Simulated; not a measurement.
# Phonon-limited resistivity of CmAs (Fm-3m)

The plan: relax CmAs (Fm-3m), check its phonons, and, if the lattice is stable, compute its Eliashberg function and ρ(T).

Main program and level: unnamed code; DFT PBE, scalar-relativistic, plane waves, PAW.

In doubt: an open 5f shell, unless half filled, can sit in one of many states, so energies may not be the lowest and differences between runs may mislead.

## Step 1: The starting structure

Symmetry: Fm-3m, No. 225, cubic system. Conventional cell: a = 5.901 Å, b = 5.901 Å, c = 5.901 Å, α = 90.00°, β = 90.00°, γ = 90.00°. Nearest to Cm lie 6 As at 2.95 Å. Nearest to As lie 6 Cm at 2.95 Å. Farther neighbours are not listed.

## Step 2: Ground state at the measured cell

The cubic cell is held at the measured volume, so this step is a single point, with the mesh and smearing of its input.

Input file input.yaml:

```yaml
crystal:
  lattice:
    - [0.0, 2.9505, 2.9505]
    - [2.9505, 0.0, 2.9505]
    - [2.9505, 2.9505, 0.0]
  atoms:
    - { symbol: Cm, position: [0.5, 0.5, 0.5], spin: 7.37 }
    - { symbol: As, position: [0.0, 0.0, 0.0] }
kpoints:
  mp_grid: { grid: [8, 8, 8] }
hamiltonian:
  xc: pbe
scf:
  occupations: { method: gaussian, width: 0.1 }
output:
  forces: true
  stress: true
  eigenvalues: true
  populations: true
magnetization:
  spin_polarized: true
```

Launch:

```bash
$ dft run input.yaml --threads 8 --pin off --max-ram 20480MiB --backend cpu --events-out ev --progress --plain --runs-dir out
```

Numbers of over 12 decimals in the logs are rounded to 6 here.

What it wrote:

```text
Cm: projections on atomic orbitals take those of the free atom [Xe 4f14 5d10] 5f7 6s2 6p6 6d1 7s2, of charge +0.00 (hamiltonian.pseudopotentials.projection_atoms); the dataset's partial waves leave at most 1.5e-4 of an orbital's norm unspanned inside its sphere
Engine: dft, aarch64-unknown-linux-gnu
Pseudopotentials: kind: paw
Pseudopotential: Cm, paw, valence charge 18, recommended cutoff 420 eV (normal), Cm.paw
Pseudopotential: As, paw, valence charge 15, recommended cutoff 420 eV (normal), As.paw
Functional definition: PBE
  parameter kappa = 0.804
  parameter beta = 0.066725
  exchange = pbe_x(kappa = kappa, mu = beta*pi^2/3)
  correlation = pbe_c(beta = beta)
Crystal: 2 atoms, lattice volume = 51.371 Å³
Basis set: ecut = 420 eV, 965 PW (Γ), exchange–correlation on 60×60×60 points (8 copies of the dense FFT grid, shifted against one another)
Bands: 25, of which v1, the nominal top of the filled ones, is band 17 counted from 1 (16 counted from 0)
Symmetry: 48 space group operations
Space group: Fm-3m (ITA 225), of the structure as read, at distance tolerance 3.7e-5 Å
Magnetic group: BNS 225.116 (UNI 1618), of the structure as read, at distance tolerance 3.7e-5 Å
k-points: 29 of 512
Non-local potential: Cm, projectors of the file, l = 0: 3, l = 1: 2, l = 2: 2, l = 3: 3
Non-local potential: As, projectors of the file, l = 0: 2, l = 1: 2, l = 2: 3, l = 3: 1
PAW form: soft (Blöchl's): semilocal exchange-correlation on the pseudo side does not see the compensation charge
PAW one-centre angular grid: Cm, 590 points (default); XC on 64 Gauss nodes
PAW one-centre angular grid: As, 590 points (default); XC on 64 Gauss nodes
Initial density: superposition of atomic densities (chi_scale 0.1, normalization cell, long waves kept (reshape's long-wave potential 0.00 eV rms))
Starting moments: Σ|m| = 7.37 μB on 1 of 2 sites
Initial wavefunctions: pseudopotential atomic-orbital guess
Functional: x = pbe(κ = 0.804, μ = 0.219515), c = pbe(β = 0.066725)
SCF iter   1: F=—  HF=-21053.506521 eV  |F-HF|=—  |Δ(HF+E_count)|=         —  Δρ=2.57e-2 (↑2.57e-2 ↓2.18e-2)  dr2=1.48e0  dr2_m=2.16e-2  M=6.940 μB ∫|m|=7.100 μB  β_m=0.30  ethr=3.10e-3  ⟨swp⟩=5.2  Hψ=5302  notcnv=0
Mixer restart at iter 1: flushing history
preconditioner: auto → Kerker (q_TF=auto, 2.534 Å⁻¹)  [metal: Δε(μ)=0.045 eV  Ē_g=11.388 eV  σ=0.100 eV  W_gap=0.24  n_scr=14 (ndim 8)  ℏωp=23.7 eV  f_vac=0.000  D(μ)=0.56/eV (n_scr^D=0)]
spin=Collinear: Kerker preconditioning applied to the charge; magnetization (m = ρ↑ − ρ↓) channel mixes plain (no charge-response kernel on spin).
SCF iter   2: F=—  HF=-21053.298303 eV  |F-HF|=—  |Δ(HF+E_count)|=   2.08e-1  Δρ=1.70e-2 (↑1.70e-2 ↓1.61e-2)  dr2=6.83e-1  dr2_m=7.91e-3  M=6.951 μB ∫|m|=7.102 μB  β_m=0.55  ethr=3.10e-3  ⟨swp⟩=2.0  Hψ=2295  notcnv=0  defer=104
preconditioner: auto → none  [insulator: Δε(μ)=0.112 eV  Ē_g=11.370 eV  σ=0.100 eV  W_gap=0.56  n_scr=14 (ndim 8)  ℏωp=23.7 eV  f_vac=0.000  D(μ)=0.52/eV (n_scr^D=0)  ε∞_Penn≈5.4]
SCF iter   3: F=—  HF=-21053.116587 eV  |F-HF|=—  |Δ(HF+E_count)|=   1.82e-1  Δρ=4.01e-3 (↑3.69e-3 ↓4.01e-3)  dr2=2.04e-2  dr2_m=2.36e-4  M=6.974 μB ∫|m|=7.115 μB  β_m=0.65  ethr=2.07e-3  ⟨swp⟩=2.3  Hψ=2423  notcnv=0  defer=104
SCF iter   4: F=—  HF=-21053.122135 eV  |F-HF|=—  |Δ(HF+E_count)|=         —  Δρ=1.21e-3 (↑1.21e-3 ↓9.52e-4)  dr2=2.16e-3  dr2_m=1.63e-4  M=6.971 μB ∫|m|=7.132 μB  β_m=0.65  ethr=6.17e-5  ⟨swp⟩=2.4  Hψ=2808  notcnv=0  defer=103
Mixer restart at iter 4: flushing history
SCF iter   5: F=—  HF=-21053.123580 eV  |F-HF|=—  |Δ(HF+E_count)|=   1.45e-3  Δρ=1.23e-3 (↑9.38e-4 ↓1.23e-3)  dr2=3.11e-3  dr2_m=2.02e-5  M=6.973 μB ∫|m|=7.139 μB  β_m=0.58  ethr=6.56e-6  ⟨swp⟩=2.0  Hψ=2491  notcnv=0  defer=104
SCF iter   6: F=—  HF=-21053.125755 eV  |F-HF|=—  |Δ(HF+E_count)|=   2.17e-3  Δρ=6.37e-4 (↑3.37e-4 ↓6.37e-4)  dr2=1.13e-4  dr2_m=8.38e-5  M=6.974 μB ∫|m|=7.143 μB  β_m=0.78  ethr=6.56e-6  ⟨swp⟩=2.0  Hψ=2191  notcnv=0  defer=104
SCF iter   7: F=—  HF=-21053.127399 eV  |F-HF|=—  |Δ(HF+E_count)|=   1.64e-3  Δρ=2.31e-4 (↑1.68e-4 ↓2.31e-4)  dr2=5.59e-5  dr2_m=3.72e-6  M=6.975 μB ∫|m|=7.151 μB  β_m=0.75  ethr=3.43e-7  ⟨swp⟩=2.3  Hψ=2359  notcnv=0  defer=104
SCF iter   8: F=—  HF=-21053.127476 eV  |F-HF|=—  |Δ(HF+E_count)|=   7.78e-5  Δρ=1.07e-4 (↑1.07e-4 ↓4.81e-5)  dr2=3.14e-6  dr2_m=2.39e-6  M=6.975 μB ∫|m|=7.153 μB  β_m=0.85  ethr=1.70e-7  ⟨swp⟩=2.0  Hψ=2439  notcnv=0  defer=104
SCF iter   9: F=—  HF=-21053.127486 eV  |F-HF|=—  |Δ(HF+E_count)|=   9.78e-6  Δρ=3.11e-5 (↑1.64e-5 ↓3.11e-5)  dr2=9.81e-7  dr2_m=1.01e-7  M=6.975 μB ∫|m|=7.153 μB  β_m=0.69  ethr=9.51e-9  ⟨swp⟩=2.0  Hψ=2365  notcnv=0  defer=104
SCF iter  10: F=—  HF=-21053.127487 eV  |F-HF|=—  |Δ(HF+E_count)|=   5.68e-7  Δρ=1.02e-5 (↑4.36e-6 ↓1.02e-5)  dr2=7.75e-8  dr2_m=1.09e-8  M=6.975 μB ∫|m|=7.153 μB  β_m=0.85  ethr=2.97e-9  ⟨swp⟩=2.0  Hψ=2374  notcnv=0  defer=104
SCF iter  11: F=-21053.127487 eV  HF=-21053.127487 eV  |F-HF|=2.04e-10  |Δ(HF+E_count)|=   3.13e-7  Δρ=7.73e-7 (↑7.69e-7 ↓7.73e-7)  dr2=6.16e-10  dr2_m=1.79e-10  M=6.975 μB ∫|m|=7.154 μB  ethr=2.35e-10  ⟨swp⟩=6.8  Hψ=6157  notcnv=0
SCF 1 converged in 11 iterations: F = -21053.127487 eV  dr2 = 6.16e-10
  greatest PAW one-centre occupation: 0.999 electrons in one spin orbital (limit 2), on the As atom at site 1 (counted from 0), in its partial waves of l = 2
SCF converged after 11 iterations
Magnetization: 6.9748 μB (19.9874 up, 13.0126 down)
Absolute magnetization: 7.1500 μB (∫|ρ↑−ρ↓|, with the PAW one-centre terms)
Spin contamination: 0.0394 ħ² per cell (⟨S²⟩ above its minimum at these occupations)
Per-site moments (μB) at R_I (Å): [(6.703737, 1.217081), (-0.083915, 1.217081)]
Free energy (F): -21053.127487 eV
Harris-Foulkes:  -21053.127487 eV  (|F-HF|=2.04e-10)
Internal energy: -21053.125808 eV  (E = F + TS)
E sigma→0 (E₀):  -21053.126647 eV
Entropy (-TS):   -0.001679 eV (-0.840 meV/atom)
Fermi energy:    13.119426 eV
--- Per-component energies (eV) ---
  E_band       = -187.041634
  E_kinetic    = 461.533317
  E_local      = -3436.732982  (includes V_loc(G=0)·N_el)
  E_nonlocal   = 110.465965
  E_hartree    = 1598.190657
  E_xc         = -256.469688
  E_vxc        = -273.118258  (∫ρ·V_xc dr)
  E_paw        = -15741.030934  (= ΣΔE_a)
  E_vpaw       = -245.571924  (= ΣTr[D̂ρ^β])
  E_aug_tail   = 0.000008  (compensation charges beyond the density's cutoff)
  E_ewald      = -3789.082151
  E_smearing   = -0.001679  (= −TS)
  E_closure    = 0.000000  (closes the sum)
  Σ components = -21053.127487   (vs F -21053.127487, Δ=0.00e0)
--- Forces (eV/Å), atoms counted from 1 ---
  atom   1  Cm     0.00000000    -0.00000000    -0.00000000
  atom   2  As    -0.00000000    -0.00000000    -0.00000000
  max |Σ_I F_I| component: 6.23e-29 eV/Å
--- Stress (GPa, compression-positive) ---
        1.017108      -0.000000      -0.000000
        0.000000       1.017108       0.000000
       -0.000000       0.000000       1.017108
  P = ⅓ Tr σ = 1.0171 GPa (10.171 kbar)
--- Band table (eV; the first three rows and the last of 58) ---
  k-point 0 ↑: bands = [... 13 lower, 10.1782, 10.3993, 10.3993, 10.3993, 14.1751, 14.1751, 14.1751, 14.2060, ... 4 higher]
  k-point 1 ↑: bands = [... 13 lower, 10.1909, 10.3693, 10.3693, 10.4004, 12.5613, 13.0620, 13.0620, 14.5732, ... 4 higher]
  k-point 2 ↑: bands = [... 13 lower, 10.2227, 10.3072, 10.3072, 10.4031, 11.1341, 11.9445, 11.9445, 15.0490, ... 4 higher]
  k-point 28 ↓: bands = [... 13 lower, 13.8994, 13.8994, 14.1349, 14.1349, 14.2266, 14.2741, 14.4378, 16.9968, ... 4 higher]
--- Löwdin populations: 2 sites ---
  site symbol       q [e]    m [muB]
     0     Cm     17.7337     7.1163
     1     As     15.2335    -0.1498
  spilling = 0.000993 (of n_electrons = 33.000000)
```

Wall time 1.5 s (8 threads of Arm Neoverse V2, shared host); peak memory 0.44 GiB; 7.7 s of CPU time.

Numbers from this step:

- magnetization: 6.975 μB
- absolute magnetization: 7.150 μB
- site moments: 6.704, -0.08392 μB
- pressure: 1.017 GPa
- volume per atom: 25.69 Å³/atom
- metallic on mesh: yes
- gap on the k-mesh: 0 eV

The cell carries a net spin moment of 6.97 μB and an absolute one of 7.15 μB.

## Step 3: Single point at the fixed cell

The cubic cell is held at the measured volume, so this step is a single point, with the mesh and smearing of its input.

input.yaml: that of step 2 with these lines changed.

```diff
@@ -13,3 +13,3 @@
 scf:
-  occupations: { method: gaussian, width: 0.1 }
+  occupations: { method: gaussian, width: 0.15 }
 output:
```

Wider smearing eases the sum over k-points of a metal but moves the result away from its zero-temperature value.

What it wrote:

```text
[the first part of the log is left out]
  E_band       = -187.066135
  E_kinetic    = 461.526308
  E_local      = -3436.711078  (includes V_loc(G=0)·N_el)
  E_nonlocal   = 110.466114
  E_hartree    = 1598.171193
  E_xc         = -256.465522
  E_vxc        = -273.112868  (∫ρ·V_xc dr)
  E_paw        = -15741.029470  (= ΣΔE_a)
  E_vpaw       = -245.569922  (= ΣTr[D̂ρ^β])
  E_aug_tail   = 0.000008  (compensation charges beyond the density's cutoff)
  E_ewald      = -3789.082151
  E_smearing   = -0.003947  (= −TS)
  E_closure    = 0.000000  (closes the sum)
  Σ components = -21053.128545   (vs F -21053.128545, Δ=0.00e0)
[...]
--- Stress (GPa, compression-positive) ---
        0.994501       0.000000       0.000000
        0.000000       0.994501      -0.000000
       -0.000000       0.000000       0.994501
  P = ⅓ Tr σ = 0.9945 GPa (9.945 kbar)
--- Band table (eV; the first three rows and the last of 58) ---
[...]
--- Löwdin populations: 2 sites ---
  site symbol       q [e]    m [muB]
     0     Cm     17.7345     7.1121
     1     As     15.2327    -0.1512
  spilling = 0.000994 (of n_electrons = 33.000000)
```

Elapsed: 1.4 s, on 8 threads; peak memory 0.43 GiB; 7.4 s of CPU time.

Numbers from this step:

```yaml
magnetization: 6.969 μB
absolute_magnetization: 7.147 μB
site_moments: 6.702, -0.08497 μB
pressure: 0.9945 GPa
```

Against step 2 (now smearing width 0.15 eV), the free energy moves by -0.5 meV an atom and the pressure goes from 1.02 GPa to 0.995 GPa.

## Step 4: Phonons: q 2×2×2, k 4×4×4

Before any scattering is computed, the phonons show whether the structure is a minimum.

input.yaml, the sections that differ from step 3:

```yaml
kpoints:
  mp_grid: { grid: [4, 4, 4] }
output:
  eigenvalues: true
  populations: true
phonons:
  method: dfpt
  qmesh: [2, 2, 2]
  temperatures: { t_max: 400, t_step: 50 }
  qpath:
    path:
      - [[0.0, 0.0, 0.0], [0.5, 0.0, 0.5], [0.625, 0.25, 0.625]]
      - [[0.375, 0.375, 0.75], [0.0, 0.0, 0.0], [0.5, 0.5, 0.5], [0.5, 0.25, 0.75], [0.5, 0.0, 0.5]]
    npoints: 10
  masses: [{ species: Cm, mass: 247.07 }]
# crystal, hamiltonian, scf, magnetization: as in step 3
```

What it wrote:

```text
[...]
Crystal: 2 atoms, lattice volume = 51.371 Å³
Basis set: ecut = 420 eV, 965 PW (Γ), exchange–correlation on 60×60×60 points (8 copies of the dense FFT grid, shifted against one another)
Bands: 25, of which v1, the nominal top of the filled ones, is band 17 counted from 1 (16 counted from 0)
Symmetry: 48 space group operations
[...]
k-points: 8 of 64
[...]
Starting moments: Σ|m| = 7.37 μB on 1 of 2 sites
[...]
SCF 1 converged in 12 iterations: F = -21053.083485 eV  dr2 = 2.48e-9
[...]
a single point of the input's cell can leave the moments in the input for a lower state (scf.lower_state_search): this run first made a single point of its cell. This run's own SCFs start from the density of the state that the single point found, with the moments in the input. The single point stayed on the moments in the input.
[...]
Stability of the state it starts from, as read at its close in the collinear treatment: not read negative (Ritz values of 1 − χ₀K, real part plus size of imaginary part, from 0.87 to 1.1, by its mixing steps under the symmetry group of the SCF that read it); its run was given moments
Starting moments: Σ|m| = 7.37 μB on 1 of 2 sites; this step starts from the density that it was given
iter 1 solved again at ethr=2.77e-8 eV; its pass at ethr=3.10e-3 eV (dr2=9.13e-6 eV) is discarded
[...]
SCF iter   6: F=-21053.083485 eV  HF=-21053.083485 eV  |F-HF|=0.00e0  |Δ(HF+E_count)|=  3.64e-12  Δρ=1.97e-8 (↑8.41e-9 ↓1.97e-8)  dr2=3.51e-13  dr2_m=4.82e-14  M=6.920 μB ∫|m|=7.137 μB  ethr=1.00e-12  ⟨swp⟩=3.9  Hψ=1385  notcnv=0
SCF 2 converged in 6 iterations: F = -21053.083485 eV  dr2 = 3.51e-13
[...]
SCF iter   1: F=—  HF=-21053.083485 eV  |F-HF|=—  |Δ(HF+E_count)|=         —  Δρ=2.34e-7 (↑1.18e-7 ↓2.34e-7)  dr2=1.37e-11  dr2_m=6.01e-12  M=6.920 μB ∫|m|=7.137 μB  β_m=0.30  ethr=2.74e-8  ⟨swp⟩=3.4  Hψ=2665  notcnv=0
eigensolver tolerance schedule: the retry pair's looser diagonalisation over-reported the residual by 660758.90 of it (diagonalisation noise at an unbounded share of the residual, at the tolerance the schedule requests for it); recorded, not acted on — ethr = c·dr2/N_el stays at c = 1.0e-1
[...]
SCF iter   2: F=—  HF=-21053.083485 eV  |F-HF|=—  |Δ(HF+E_count)|=   8.68e-8  Δρ=7.17e-8 (↑3.76e-8 ↓7.17e-8)  dr2=1.86e-12  dr2_m=5.01e-13  M=6.920 μB ∫|m|=7.137 μB  β_m=0.26  ethr=1.00e-12  ⟨swp⟩=2.4  Hψ=1607  notcnv=0
SCF iter   3: F=-21053.083485 eV  HF=-21053.083485 eV  |F-HF|=7.28e-12  |Δ(HF+E_count)|=  3.64e-12  Δρ=5.72e-8 (↑2.49e-8 ↓5.72e-8)  dr2=9.98e-13  dr2_m=3.19e-13  M=6.920 μB ∫|m|=7.137 μB  ethr=1.00e-12  ⟨swp⟩=1.3  Hψ=875  notcnv=0
SCF 3 converged in 3 iterations: F = -21053.083485 eV  dr2 = 9.98e-13
phonons: the bands overlap, so this run is a metal and interpolates without the dipole-dipole term. If the crystal is really an insulator or semiconductor, its LO-TO splitting is missing
NSCF: frozen V_eff on 8 k-points
[...]
DFPT response loops at q = (0, 0, 0) (fractional): preconditioner auto → Kerker (q_TF=auto, 2.534 Å⁻¹) (partly filled bands, converged f_vac=0.000); β = 1.00, the filter's whole step (`scf.mixing.beta` (0.30) is not read by the response loops under this deck's `scf.mixing.preconditioner`; to damp them name `kerker` or `kerker_dos`, under which they read `scf.mixing.beta`, and type it under 1.00, their step now; both keys bind the ground state too); Anderson in place of MSR1
[...]
SCF converged after 6 iterations
Magnetization: 6.9197 μB (19.9598 up, 13.0402 down)
Absolute magnetization: 7.1331 μB (∫|ρ↑−ρ↓|, with the PAW one-centre terms)
[...]
Per-site moments (μB) at R_I (Å): [(6.686397, 1.217081), (-0.102146, 1.217081)]
Free energy (F): -21053.083485 eV
[...]
Internal energy: -21053.069639 eV  (E = F + TS)
E sigma→0 (E₀):  -21053.076562 eV
Entropy (-TS):   -0.013846 eV (-6.923 meV/atom)
Fermi energy:    13.056404 eV
[...]
--- Band table (eV; the first three rows and the last of 16) ---
  k-point 0 ↑: bands = [... 13 lower, 10.1897, 10.4109, 10.4109, 10.4109, 14.1842, 14.1842, 14.1842, 14.2075, ... 4 higher]
  k-point 1 ↑: bands = [... 13 lower, 10.2342, 10.3187, 10.3187, 10.4148, 11.1426, 11.9498, 11.9498, 15.0576, ... 4 higher]
  k-point 2 ↑: bands = [... 13 lower, 10.2512, 10.3472, 10.3472, 10.4186, 10.4246, 10.7516, 10.7516, 17.0278, ... 4 higher]
  k-point 7 ↓: bands = [... 13 lower, 13.8989, 13.8989, 14.1360, 14.1360, 14.2270, 14.2782, 14.4394, 16.9886, ... 4 higher]
--- Phonons (Γ-DFPT): 2 representative perturbations + reference (Σ response iterations 12) ---
  ASR residual: 2.347e-5 → 0.000e0 eV/Å²; symmetrization residual: 6.676e-10 eV/Å²
  ASR residual per site (eV/Å²): 2.35e-5 2.70e-6
  Γ frequencies (cm⁻¹): 0.00 0.00 0.00 96.41 96.41 96.41
--- Phonons (arbitrary-q DFPT): 3 irreducible q on the 2×2×2 mesh ---
  q = [0.0000, 0.0000, 0.0000] (star 1, of the zone-centre solve; hermiticity 6.79e-10, symmetrization 7.45e-11): -0.00 0.00 0.00 96.41 96.41 96.41
  q = [0.0000, 0.0000, -0.5000] (star 4, 2 solved perturbations in 24 linear systems a pass and spin channel, the states on 24 of 64 k-point pairs; hermiticity 1.46e-13, symmetrization 2.01e-12): 76.15 76.15 118.15 148.54 148.54 173.91
[...]
sum rule: each row above includes the acoustic sum rule's correction from the zone centre's row sums; it moved no ω² by more than (0.16 cm⁻¹)²
  mesh force constants: q→R imaginary residual 2.73e-17; ASR residual 2.347e-5 → 0.000e0 eV/Å²; symmetrization residual 5.329e-15 eV/Å²
  interpolated dispersion: 62 rows × 6 modes
  density of states and harmonic sums: on the 18×18×18 q-mesh, interpolated from the force constants of a 2×2×2 supercell (no non-analytic term)
  largest difference from the sums on the solved wave vectors: F 1.82e-2 eV, S 7.77e-5 and C_V 3.23e-5 eV/K
  zero-point energy: 0.040468 eV/cell   skipped modes (ω ≤ 0): 3   left out of the sums: 8.57e-5 of the cell's modes: C_V's classical limit lies that fraction below 3 k_B per atom; for a crystal, a wire or a layer, F and S can be off by more, and a phonons.interpolated_qmesh denser along its periods is the remedy for the sampling
--- Löwdin populations: 2 sites ---
  site symbol       q [e]    m [muB]
     0     Cm     17.7449     7.0893
     1     As     15.2224    -0.1773
  spilling = 0.000991 (of n_electrons = 33.000000)
```

Wall time 6.6 s (8 threads); peak memory 0.88 GiB; 37 s of CPU time.

Numbers from this step:

* magnetization: 6.920 μB
* absolute magnetization: 7.133 μB
* site moments: 6.686, -0.1021 μB
* zero point energy: 0.04047 eV/cell
* share of imaginary modes in the plain interpolation between solved wavevectors: 0
* highest frequency, solved or plainly interpolated: 173.9 cm⁻¹
* Debye temperature (second moment): 214 K

Solved on the 2×2×2 mesh alone; all other wavevectors are interpolated. The phonon branches at the labelled points (cm⁻¹):

```tsv
point	branch 1	branch 2	branch 3	branch 4	branch 5	branch 6
Γ	0	0	0	96	96	96
halfway	56	56	79	125	125	136
X	55	55	74	126	126	160
halfway	58	64	76	129	132	160
U	63	79	82	135	145	161
jump to K	63	79	82	135	145	161
halfway	62	67	92	127	137	144
Γ	0	0	0	96	96	96
halfway	59	59	87	123	123	139
L	76	76	118	148	148	174
halfway	70	77	102	142	152	164
W	74	76	76	134	154	154
halfway	64	66	77	130	137	160
X	55	55	74	126	126	160
```

The phonon branches as a text plot (rows in cm⁻¹):

```
    170 |                                      *******
    163 |            *******                  *       **     ****
    156 |         ***       ****                       ******
    149 |       **         *   *             *  *******    *
    141 |                ****** *           * **     ****   **
    134 |      *       ****    ***           *           ******
    127 |    ***********        **         *                  ***
    120 |    **                  ***        *   ***
    112 |   *                     **      **   *   **
    105 |  *                        *    **   *      **
     98 |**                 ****     *****   *         *
     91 |                  *    *                       *
     83 |       **        ***    *          *
     76 |    ***  *********  ***           *   ******************
     69 |               *  ****** **          *      *****  **
     62 |   *   **     ****     *           **                *
     54 |      *  ******         *        *                    **
     47 |  * **                   ***      *
     40 |   *                            **
     33 |  *                        *
     25 | *                          *   *
     18 | *                          *  *
     11 |
      4 |*                            **
         Γ           X  U|K            Γ         L        W     X
```

Lowest modes at the softest wavevector of the mesh. Modes at q = (0.000, 0.500, 0.500), with each element's share of the kinetic energy:

```tsv
mode	frequency (cm⁻¹)	Cm %	As %
1	55.2	91	9
2	55.2	91	9
3	73.8	86	14
4	126.3	9	91
5	126.3	9	91
6	159.5	14	86
```

Displacements in mode 1 (55.2 cm⁻¹), the largest set to 1, in the home cell:
```
Cm1  0.00 -0.08 -1.00
As2  0.00  0.04  0.58
```

Displacements in mode 3 (73.8 cm⁻¹), the largest set to 1, in the home cell:
```
Cm1 -1.00  0.00  0.00
As2 -0.74  0.00  0.00
```

Among the solved wavevectors the lowest mode, translations apart, is 55.2 cm⁻¹, so these are real on this k mesh.

[end of part 1 of 4]

[Logs are printed without paths, hosts, clocks, repeated set-up lines and the standing remarks that a program may print on its own settings, such as how far it seeks lower states.]

[Hosts, paths, dates, database ids (printed as entryN), source tags and the programs' standing remarks are cut or masked in the printed files.]
